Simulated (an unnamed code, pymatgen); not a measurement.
# Powder pattern of LaCr

Space group Fm-3m (no. 225), a = 6.0573 Å.

| site | atom | x | y | z |
| --- | --- | --- | --- | --- |
| 4a | La | 0 | 0 | 0 |
| 4b | Cr | 1/2 | 0 | 0 |

The structure is made up (other elements in a known structure type) and was relaxed with DFT (PBEsol) in that symmetry; it need not be stable.

Give the powder pattern for neutrons of λ = 1.909 Å, 2θ from 0° to 150° (lines of intensity 1 or more; no thermal factor).

```
 2θ (°)   d (Å)      I       hkl
 31.678  3.4972   16.3       111
 36.741  3.0286   61.8       200
 52.937  2.1416   65.5       220
 63.018  1.8263   15.0       311
 66.168  1.7486   31.1       222
 78.147  1.5143   18.9       400
 86.766  1.3896   10.2       331
 89.613  1.3544   66.1       420
101.064  1.2364   61.5       422
109.931  1.1657   12.1  511, 333
126.100  1.0708   32.3       440
137.578  1.0239   22.3       531
141.985  1.0095  100.0  442, 600
```

The strongest lines are 442+600 at 141.99°, 420 at 89.61° and 220 at 52.94°. These are simulated lines (pymatgen; kinematic powder neutron diffraction, constant wavelength, bound coherent scattering lengths of natural elements, Lorentz factor 1/(sin² θ cos θ), nuclear scattering alone).

Wall times of the underlying runs (LaCr), all on 4 threads of Intel Xeon Platinum 8375C at 2.90GHz (Ice Lake), shared host:

| program | run | level | atoms | k-mesh | cutoff | wall time |
| --- | --- | --- | --- | --- | --- | --- |
| pymatgen | neutron powder pattern | – | – | – | – | 2.2 s |
| unnamed code | cell relaxation | PBEsol, spin-polarised | 2 | 8×8×8 | 420 eV | 9.2 s |

[Logs are printed without paths, hosts, clocks, repeated set-up lines and the standing remarks that a program may print on its own settings, such as how far it seeks lower states.]

[A formula made up here can match a known compound.]
